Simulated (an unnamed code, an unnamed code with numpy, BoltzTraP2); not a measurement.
# TlZnCl3 (invented, perovskite type): band edges, effective masses and transport, part 2 of 3

Aim: where do the bands of TlZnCl3 (invented, perovskite type) have their extrema, how heavy are electrons and holes, and what Seebeck coefficient follows?

unnamed code; DFT LDA, scalar-relativistic, plane waves, PAW.

So far, gap on the ground-state mesh (eV): step 2 (a first look on a coarse mesh) 0.927; step 3 (relaxing cell and atoms, k-mesh 6×6×6, smearing width 0.02 eV) 1.58; step 7 (k-mesh 6×6×6, smearing width 0.01 eV, other band count) 1.58.

### Step 8. Transport from the interpolated bands

Boltzmann transport with one relaxation time: doping only moves the chemical potential, and τ drops out of the Seebeck and Hall coefficients.

This step: DFT LDA, scalar-relativistic, plane waves, PAW (unnamed code with numpy post-processing).

This step gave:

| Quantity | Value |
| --- | --- |
| hole density-of-states mass at 300 K | 5.05 m_e, all valleys |
| electron density-of-states mass at 300 K | 0.215 m_e, all valleys; rough where light |
| gap used | 1.580 eV |

Rigid bands, constant relaxation time; rows that the mesh does not resolve are left out; x, y and z agree. Transport, by row, the first 40 of 45 rows:

```
T (K)  doping (cm^-3, + holes)  mu - E_VBM (eV)  S x (uV/K)  sigma/tau x (1/(Ω m s))  kappa_e/tau x (W/(m K s))  S² sigma/tau x (W/(m K² s))  R_H, B along z (cm³/C)  Lorenz number (1e-8 V²/K²)  conductivity mass (m_e)  minority/majority carriers  mean S with tau ~ 1/DOS (uV/K)
  300                 -1.00e21            2.795        -9.5                  7.29e19                    5.51e14                       6.56e9                -0.00621                        2.52                    0.387                    3.10e-48                            -4.7
  300                 -3.00e20            2.209       -18.3                  2.78e19                    2.06e14                       9.25e9                 -0.0209                        2.48                    0.305                    7.30e-38                            -5.1
  300                 -1.00e20            1.907         -32                  1.07e19                    7.72e13                      1.09e10                 -0.0625                        2.41                    0.264                    2.60e-32                             -17
  300                 -3.00e19            1.732         -68                  3.52e18                    2.39e13                      1.62e10                  -0.208                        2.27                     0.24                    7.50e-29                           -43.6
  300                 -3.00e18            1.595      -209.7                  3.76e17                    2.19e12                      1.65e10                   -2.08                        1.94                    0.225                    1.50e-25                          -168.5
  300                 -1.00e18             1.56      -297.8                  1.26e17                    7.17e11                      1.12e10                   -6.26                        1.89                    0.223                    1.80e-24                          -252.8
  300                 -1.00e17            1.497        -493                  1.27e16                    7.10e10                       3.08e9                   -62.5                        1.87                    0.222                    2.00e-22                          -446.2
  300                  1.00e17           0.2056       905.9                  2.94e15                    1.83e10                       2.42e9                    42.6                        2.07                    0.957                    2.00e-22                           826.2
  300                  1.00e18           0.1461       707.6                  2.94e16                    1.83e11                      1.47e10                    4.26                        2.07                    0.957                    2.00e-24                           627.8
  300                  3.00e18           0.1176         613                  8.83e16                    5.48e11                      3.32e10                    1.42                        2.07                    0.958                    2.30e-25                           533.3
  300                  1.00e19           0.0863       509.6                  2.94e17                    1.83e12                      7.63e10                   0.425                        2.07                    0.959                    2.00e-26                           429.9
  300                  3.00e19           0.0574         416                  8.78e17                    5.47e12                      1.52e11                   0.141                        2.08                    0.963                    2.20e-27                           336.3
  300                  1.00e20           0.0244       315.9                  2.89e18                    1.82e13                      2.88e11                  0.0418                         2.1                    0.976                    1.80e-28                           236.1
  300                  3.00e20          -0.0089       231.2                  8.35e18                    5.38e13                      4.47e11                  0.0134                        2.15                     1.01                    1.70e-29                           151.3
  300                  1.00e21           -0.054       155.3                  2.55e19                    1.65e14                      6.15e11                 0.00369                        2.16                     1.11                    8.80e-31                            83.6
  600                 -3.00e20            2.204       -34.3                  2.78e19                    3.98e14                      3.27e10                 -0.0207                        2.39                    0.304                    1.00e-18                           -12.4
  600                 -1.00e20              1.9       -64.5                  1.06e19                    1.45e14                      4.40e10                 -0.0625                        2.28                    0.266                    1.10e-15                           -39.9
  600                 -3.00e19            1.717      -124.1                  3.44e18                    4.30e13                      5.31e10                  -0.208                        2.08                    0.245                    1.30e-13                           -87.1
  600                 -1.00e19            1.619      -200.1                  1.19e18                    1.38e13                      4.75e10                  -0.625                        1.94                    0.237                    2.60e-12                          -157.3
  600                 -3.00e18             1.54      -296.2                  3.61e17                    4.07e12                      3.17e10                   -2.08                        1.88                    0.234                    4.00e-11                          -250.2
  600                 -1.00e18            1.479      -388.6                  1.21e17                    1.35e12                      1.83e10                   -6.25                        1.86                    0.233                    3.90e-10                          -341.4
  600                 -1.00e17            1.358      -585.9                  1.21e16                    1.34e11                       4.16e9                   -62.5                        1.85                    0.233                     4.10e-8                          -538.1
  600                  1.00e17           0.4778        1016                  2.44e15                    2.41e10                       2.51e9                    40.7                        1.65                     1.16                     4.10e-8                           945.4
  600                  1.00e18           0.3588       817.2                  2.44e16                    2.41e11                      1.63e10                    4.07                        1.65                     1.16                    4.10e-10                           747.1
  600                  3.00e18           0.3019       722.6                  7.31e16                    7.24e11                      3.82e10                    1.36                        1.65                     1.16                    4.50e-11                           652.5
  600                  1.00e19           0.2396       618.9                  2.44e17                    2.41e12                      9.33e10                   0.407                        1.65                     1.16                    4.10e-12                           548.9
  600                  3.00e19           0.1825       524.5                  7.30e17                    7.23e12                      2.01e11                   0.136                        1.65                     1.16                    4.50e-13                           454.7
  600                  1.00e20           0.1193       421.6                  2.42e18                    2.40e13                      4.31e11                  0.0406                        1.65                     1.16                    4.00e-14                           352.7
  600                  3.00e20           0.0598       329.1                  7.20e18                    7.11e13                      7.80e11                  0.0135                        1.65                     1.17                    4.20e-15                           262.8
  600                  1.00e21          -0.0115       231.7                  2.33e19                    2.28e14                      1.25e12                 0.00402                        1.63                     1.21                    3.20e-16                           174.6
  900                 -3.00e20            2.197       -51.1                  2.76e19                    5.77e14                      7.20e10                 -0.0208                        2.33                    0.306                    3.50e-12                           -21.3
  900                 -1.00e20            1.887       -93.8                  1.04e19                    2.03e14                      9.17e10                 -0.0626                        2.17                     0.27                    5.70e-10                           -60.4
  900                 -3.00e19             1.69      -167.1                  3.35e18                    5.99e13                      9.37e10                  -0.209                        1.98                    0.252                     2.40e-8                          -124.2
  900                 -1.00e19            1.571      -250.5                  1.15e18                    1.96e13                      7.20e10                  -0.627                         1.9                    0.246                     3.30e-7                          -203.6
  900                 -3.00e18            1.466      -349.9                  3.48e17                    5.81e12                      4.25e10                   -2.09                        1.86                    0.243                     4.40e-6                          -301.2
  900                 -1.00e18            1.377      -443.3                  1.16e17                    1.94e12                      2.28e10                   -6.27                        1.85                    0.243                     4.10e-5                            -394
  900                 -1.00e17            1.197      -639.1                  1.17e16                    2.32e11                       4.77e9                   -62.3                        2.21                    0.242                      0.0042                          -591.2
  900                  1.00e17           0.7716        1014                  2.22e15                    2.30e11                       2.28e9                    34.4                        11.5                     1.27                      0.0042                          -567.3
  900                  1.00e18           0.5934       862.7                  2.16e16                    2.87e11                      1.61e10                    4.36                        1.47                      1.3                     4.20e-5                           747.5
  900                  3.00e18           0.5081       768.4                  6.49e16                    8.05e11                      3.83e10                    1.46                        1.38                      1.3                     4.70e-6                           709.1
```

Mean of the diagonal. Table of Seebeck coefficient by p-type doping:

```
p-type doping (cm^-3)  300 K (μV/K)  600 K (μV/K)  900 K (μV/K)
               1.0e17           906          1016          1014
               1.0e18           708           817           863
               3.0e18           613           723           768
               1.0e19           510           619           665
               3.0e19           416           524           570
               1.0e20           316           422           467
               3.0e20           231           329           373
               1.0e21           155           232           271
```

The density of states has structure finer than the step of the table below, so its rows give means over 0.1 eV, whole bins alone (the curve runs from -1.5 to 3.08 eV). Peaks (eV: height): -1.22: 8.28, -0.94: 11.0, -0.88: 11.4, -0.60: 11.0, -0.52: 9.76, -0.32: 9.36.

Table of density of states by energy, zero at the valence-band maximum; means over each step:

```
energy (eV)  density of states (states/eV/cell)
       -1.4                                3.23
       -1.3                                4.99
       -1.2                                6.67
       -1.1                                5.73
       -1.0                                7.99
       -0.9                                10.5
       -0.8                                9.50
       -0.7                                8.28
       -0.6                                9.43
       -0.5                                8.49
       -0.4                                8.23
       -0.3                                8.15
       -0.2                                6.00
       -0.1                                4.49
        0.0                               0.593
        0.1                                   0
        0.2                                   0
        0.3                                   0
        0.4                                   0
        0.5                                   0
        0.6                                   0
        0.7                                   0
        0.8                                   0
        0.9                                   0
        1.0                                   0
        1.1                                   0
        1.2                                   0
        1.3                                   0
        1.4                                   0
        1.5                                   0
        1.6                             0.00985
        1.7                              0.0261
        1.8                              0.0427
        1.9                              0.0544
        2.0                              0.0643
        2.1                              0.0791
        2.2                              0.0876
        2.3                               0.101
        2.4                               0.112
        2.5                               0.134
        2.6                               0.142
        2.7                               0.159
        2.8                               0.171
        2.9                               0.187
        3.0                               0.211
```

Settings: bands on 10×10×10 points, 416 star functions (5 a point), sums on 70×70×70; no shift of the gap.

The thermal density-of-states mass of electrons, 0.21 mₑ, agrees with 0.22 mₑ from the curvature and the valley count.

### Step 9. BoltzTraP2

A public code on the same bands checks the own sums.

This step: DFT LDA, scalar-relativistic, plane waves, PAW; rigid bands, constant relaxation time (BoltzTraP2 26.3.1).

Run with:

```console
$ btp2 -vv -n 4 interpolate -m 5 -e -0.2 -E 0.2 boltztrap.boltztrap
$ btp2 -vv -n 4 integrate interpolation.bt2 300:1000:300
```

Run time: 2.4 s. Hardware: 4 threads of AMD EPYC 9R45, shared host; peak memory 0.62 GiB; 2.7 s of CPU time.

[end of part 2 of 3]

[Launcher and loader lines and one remark on files are left out of these logs.]

[Logs are printed without paths, hosts, clocks, repeated set-up lines and the standing remarks that a program may print on its own settings, such as how far it seeks lower states.]

[Hosts, paths, dates, database ids (printed as entryN), source tags and the programs' standing remarks are cut or masked in the printed files.]
